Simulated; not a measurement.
# Relaxation energies, vertical level and residence time of a trapped hole in a 90-atom model of amorphous 28Y2O3–72Al2O3

A hole trapped in an insulating glass leaves fixed charge behind and can add optical absorption. Two questions matter in practice: how far the trap level moves into the gap when the atoms relax, and how long the hole stays. We treat both for one hole in a periodic model of amorphous 28Y₂O₃–72Al₂O₃ (mol %), and test whether two eigenvalues can replace a difference of total energies.

## Four energies and two structures

Let $R_0$ be the relaxed structure of the neutral cell and $R_q$ that of the cell with one electron removed. Each charge state has an energy on each structure, and the four energies define

$$\lambda_q=E_q(R_0)-E_q(R_q),\qquad \lambda_0=E_0(R_q)-E_0(R_0).$$

The first is the energy gained when the network relaxes around the hole; the second is the strain left if the hole is then filled at fixed atoms. If both energy surfaces are parabolas along the line joining the structures, a distance $\Delta Q$ apart, then $\lambda_q=\tfrac12k_q\Delta Q^2$ and $\lambda_0=\tfrac12k_0\Delta Q^2$. Equal force constants make them equal.

The vertical level at fixed atoms is $V(R)=E_0(R)-E_q(R)$, minus the energy to remove an electron. Subtraction gives an identity, with no parabola assumed:

$$V(R_q)-V(R_0)=\lambda_q+\lambda_0.$$

## The vertical level from eigenvalues

For a level with occupation $f$, Janak's theorem states $\partial E/\partial f=\epsilon(f)$. Hence

$$V=\int_0^1\epsilon(f)\,df.$$

We now assume that $\epsilon$ is linear in $f$, with slope $U=\partial^2E/\partial f^2$. The integral becomes the Slater–Janak midpoint,

$$V_{\rm SJ}=\tfrac12\left[\epsilon(1)+\epsilon(0)\right],\qquad U=\epsilon(1)-\epsilon(0),\qquad \epsilon(1)-V=\tfrac12U.$$

On $R_q$, $\epsilon(1)$ is the level in the neutral cell and $\epsilon(0)$ the same level in the charged cell. The curvature $U$ contains the self-interaction of the localised state, which is positive, and its interaction with periodic images and the neutralising background, which is negative.

## Thermal release

We take release to mean return of the hole to the frontier level of the unrelaxed network, at a cost of about $\lambda_q$. With attempt frequency $\nu$,

$$\tau=\nu^{-1}e^{\lambda_q/k_BT}.$$

This neglects any extra barrier and any direct hop to another trap.

## The worked example

| quantity | symbol | value | unit | origin |
| --- | --- | --- | --- | --- |
| energy of the neutral cell on its own structure R₀, less −83478 eV | $E_0(R_0)$ | −0.40158 | eV | computed [1] |
| energy of the charged cell on R₀ (first step of its relaxation), same zero | $E_q(R_0)$ | −6.52460 | eV | computed [1] |
| energy of the charged cell on its relaxed structure R_q | $E_q(R_q)$ | −6.74970 | eV | computed [1] |
| energy of the neutral cell on R_q | $E_0(R_q)$ | 0.52470 | eV | computed [1] |
| highest filled level of the neutral cell on R₀, on the runs' scale (zero at the mean electrostatic potential) | $\epsilon_0(R_0)$ | 6.3168 | eV | computed [1] |
| highest filled level of the neutral cell on R_q | $\epsilon_0(R_q)$ | 7.9647 | eV | computed [1] |
| the same level in the charged cell on R_q (now empty in one spin) | $\epsilon_q(R_q)$ | 6.6432 | eV | computed [1] |
| distance from the highest filled to the lowest empty level of the neutral cell on R₀, zone centre (either may be an isolated state) | $E_g$ | 3.95 | eV | computed [1] |
| temperature | $T$ | 250 | K | chosen condition |
| attempt frequency | $\nu$ | 1.00×10¹³ | 1/s | assumed, of the order of a lattice vibration |
| unscreened image energy of a unit point charge in this cell, αe²/(8πε₀V^(1/3)) | $u$ | 1.98 | eV | from the cell, by an Ewald sum |

[1] Computed: unnamed code, Kohn-Sham DFT, RPBE, PAW, plane waves.

Constants: $k_B$ = 8.6173×10⁻⁵ eV/K.

The spin moments show where the hole sits after relaxation.

Atoms with the largest spin moments in the charged, relaxed cell (moments in spheres about the atoms) (computed: unnamed code, Kohn-Sham DFT, RPBE, PAW, plane waves):

| atom | moment (μB) | share of the summed magnitudes |
| --- | --- | --- |
| O | 0.50 | 0.54 |
| O | 0.26 | 0.28 |
| O | 0.067 | 0.073 |

Two oxygen atoms carry most of the spin, so the state on $R_q$ is localised.

The relaxation energies are

$$\lambda_q=-6.52460+6.74970=0.225\ \text{eV},$$

$$\lambda_0=0.52470+0.40158=0.926\ \text{eV}.$$

The vertical levels, on the electrostatic scale of the runs, are

$$V(R_0)=-0.40158+6.52460=6.1230\ \text{eV},$$

$$V(R_q)=0.52470+6.74970=7.2744\ \text{eV}.$$

The zero of this scale is arbitrary, so only differences between energies on it have a meaning. The level moves up by

$$\lambda_q+\lambda_0=0.225+0.926=1.15\ \text{eV}.$$

The eigenvalue of the neutral cell moves further:

$$\Delta\epsilon=7.9647-6.3168=1.65\ \text{eV}.$$

For the trapped state, the midpoint and the curvature are

$$V_{\rm SJ}=\frac{7.9647+6.6432}{2}=7.3040\ \text{eV},$$

$$U=7.9647-6.6432=1.32\ \text{eV}.$$

On the unrelaxed structure the eigenvalue exceeds the vertical level by

$$\delta(R_0)=6.3168-6.1230=0.19\ \text{eV}.$$

Finally, at 250 K,

$$\tau=\frac{\exp\left[0.225/(8.6173\times10^{-5}\times250)\right]}{1.00\times10^{13}\ \text{s}^{-1}}=3.4\times10^{-9}\ \text{s}.$$

| step | symbol | value | unit |
| --- | --- | --- | --- |
| relaxation energy of the charged cell | $\lambda_q$ | 0.225 | eV |
| strain energy of the neutral network on R_q | $\lambda_0$ | 0.926 | eV |
| vertical level on R₀ from total energies | $V(R_0)$ | 6.1230 | eV |
| vertical level on R_q from total energies | $V(R_q)$ | 7.2744 | eV |
| move of the neutral cell's eigenvalue into the gap | $\Delta\epsilon$ | 1.65 | eV |
| sum of the relaxation energies | $\lambda_q+\lambda_0$ | 1.15 | eV |
| Slater–Janak estimate of the vertical level on R_q | $V_{\rm SJ}$ | 7.3040 | eV |
| curvature, the eigenvalue when filled less when empty | $U$ | 1.32 | eV |
| eigenvalue on R₀ against the vertical level there | $\delta(R_0)$ | 0.19 | eV |
| residence time | $\tau$ | 3.4×10⁻⁹ | s |

| quantity | estimate | reference | unit | estimate less reference |
| --- | --- | --- | --- | --- |
| vertical level on R_q: midpoint of two eigenvalues against the difference of total energies | 7.3040 | 7.2744 (a) | eV | +0.030 |
| the neutral cell's eigenvalue alone against the same difference | 7.9647 | 7.2744 (a) | eV | +0.69 |
| relaxation energy of the charged cell against the strain energy of the neutral one (equal for equal parabolas) | 0.225 | 0.926 (a) | eV | −0.701 (−76 %) |

(a) Full calculation, as in [1].

## Reading the comparison

The references are total energies from the same RPBE runs, not measurements. The midpoint therefore tests linearity in the occupation, not the functional. It passes: the neutral eigenvalue alone is 0.69 eV too high, the midpoint only 0.030 eV. The sign of the remainder shows that $\epsilon(f)$ lies, on average, slightly below the straight line between its ends.

The assumption of equal parabolas fails clearly, since $\lambda_q$ is 76 % below $\lambda_0$. Different force constants could do this. So could a more extended hole state on $R_0$, whose energy lies below the parabola of the trapped state and so reduces $\lambda_q$. The full calculation shows that the second cause contributes: on $R_0$ the hole is shared among several closely spaced levels, and no single oxygen atom carries a large part of it. The eigenvalues agree: the excess of eigenvalue over vertical level is 0.19 eV on $R_0$ but 0.69 eV on $R_q$, as expected if the state becomes more localised during relaxation. They do not fix the share of each cause.

## What the small cell does to the answer

No finite-size correction is included. A localised unit charge in the periodic cell has an energy too low by $u/\varepsilon$, where $\varepsilon$ is the electronic constant $\varepsilon_\infty$ before the ions respond and the static constant $\varepsilon_s$ afterwards. If the hole is already localised on $R_0$, $\lambda_q$ must therefore rise by $u(1/\varepsilon_\infty-1/\varepsilon_s)$. The strain energy $\lambda_0$ needs the same increase, because the neutral cell on $R_q$ keeps the ionic polarisation. If the hole is instead spread over the cell on $R_0$, the background cancels its charge there, and $\lambda_q$ must fall by about $u/\varepsilon_s$.

The dielectric constants of this model were not computed. With rough values of 3 and 10, plausible for a wide-gap oxide, the increase is about 0.5 eV and the decrease about 0.2 eV. The level shift then grows in both cases, and the inequality of the relaxation energies does not go away.

The residence time is far less secure. At 250 K, each 0.05 eV in $\lambda_q$ changes it by about a factor of ten. The decrease would leave almost no binding and release within a few lattice vibrations; the increase would hold the hole for seconds or longer. The partly localised state suggested by $\delta(R_0)$ lies between these limits, so the nanosecond result is neither a prediction nor a lower bound. Another sample of the glass would also contain other traps.

## The next calculation

The next step is to relax the charged cell with a hybrid functional, compute both dielectric constants, and repeat the work in a larger cell. RPBE spreads excess charge too widely, so the hybrid should raise both relaxation energies, the level shift and the gap, lower $U$, and lengthen $\tau$. The size correction should raise $\lambda_0$; its sign for $\lambda_q$, and hence for $\tau$, depends on how localised the hole is before the atoms move.

Measured cost of this study's runs, whether or not they are used above (Y5Al13O27, 90 atoms, k-mesh 1×1×1, cutoff 420 eV), all on 4 threads of AMD EPYC 9R45 (Zen 5), shared host:

| run | level | charge | runs | wall time |
| --- | --- | --- | --- | --- |
| relaxation of atoms | RPBE | 0 | 1 | 19 s |
| SCF and DOS | RPBE | 0 | 2 | 4.7 to 5 s each |
| relaxation of atoms | RPBE, spin-polarised | -1 | 1 | 98 s |
| SCF and DOS | RPBE, spin-polarised | +1 | 2 | 13 to 20 s each |
| relaxation of atoms | RPBE, spin-polarised | +1 | 1 | 96 s |
